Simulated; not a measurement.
## HfO2 monolayer (2H): optical mode 3 A2'' against strain, fitted and tested on a withheld row

System: HfO2 monolayer (2H), 1 Hf and 2 O in the cell. From the study “HfO2 monolayer (2H) under biaxial strain in the plane of the sheet”.

Method: DFT PBE, scalar-relativistic, plane waves, PAW; PAW set soft_1. Settings shared by all rows: cutoff 420 eV. These are harmonic frequencies at zero temperature: anharmonic shifts, linewidths and thermal expansion are left out. Spin-orbit coupling is left out, which can matter for the heavy elements here. The starting cell was built on a prototype and not taken from a measurement. Only the zone centre was solved, so an instability at another wavevector cannot show here. In a sheet the LO-TO splitting vanishes at the zone centre, so no such term is missing here.

Optical modes are counted from below at rest and tracked from member to member by their patterns, and modes that stay within 0.3 cm⁻¹ of each other stand once; labels, where given, are those at rest; imaginary frequencies occur in the series; the cell is clamped and the atoms are relaxed.

Results; the value marked ? is withheld:

| strain (%) | optical mode 3 A2'' (cm⁻¹) |
| --- | --- |
| -3 | 580.2 |
| -2 | 566.3 |
| -1 | 552.6 |
| 0 | 539.0 |
| 1 | 525.8 |
| 2 | ? |
| 3 | 500.0 |
| 4 | 487.5 |
| 5 | 475.3 |

Q: What optical mode 3 A2'' should the row at strain = 2 % hold? Fit a suitable law to the other rows.

**Law.** A mode that keeps its pattern shifts smoothly with strain, linearly at first; a cubic holds the slope and its change. In symbols, ω = c0 + c1 x + c2 x² + c3 x³, x in %, with optical mode 3 A2'' in cm⁻¹.

**Fit.** Least squares on 8 rows gives c0 = 539.059, c1 = -13.393, c2 = 0.11576 and c3 = 0.0025207.

| strain (%) | computed | fit | computed − fit |
| --- | --- | --- | --- |
| -3 | 580.2 | 580.21 | -0.01 |
| -2 | 566.3 | 566.29 | 0.01 |
| -1 | 552.6 | 552.57 | 0.03 |
| 0 | 539.0 | 539.06 | -0.06 |
| 1 | 525.8 | 525.78 | 0.02 |
| 3 | 500.0 | 499.99 | 0.01 |
| 4 | 487.5 | 487.50 | 0.00 |
| 5 | 475.3 | 475.30 | 0.00 |

At zero strain the mode shifts by -13.4 cm⁻¹, or -2.48 %, for each percent of strain.

**Prediction.** At strain = 2 % the law predicts 512.76 cm⁻¹. The computed value is 512.8 cm⁻¹, within one unit of its last digit of the prediction. The row lies between fitted rows, so this is an interpolation. The miss is of the size of the rounding of the printed values.

Measured cost of this study's runs, whether or not they are used above (PBE, HfO2, 3 atoms, cutoff 420 eV), all on 4 threads of Arm Neoverse V2, shared host:

| run | k-mesh | runs | wall time |
| --- | --- | --- | --- |
| cell relaxation | 9×9×1 | 1 | 17 s |
| cell relaxation | 12×12×1 | 2 | 7.6 to 10 s each |
| DFPT phonons | 12×12×1 | 9 | 43 to 49 s each |
| relaxation of atoms | 12×12×1 | 8 | 11 to 12 s each |

[Hosts, paths, dates, database ids (printed as entryN), source tags and the programs' standing remarks are cut or masked in the printed files.]
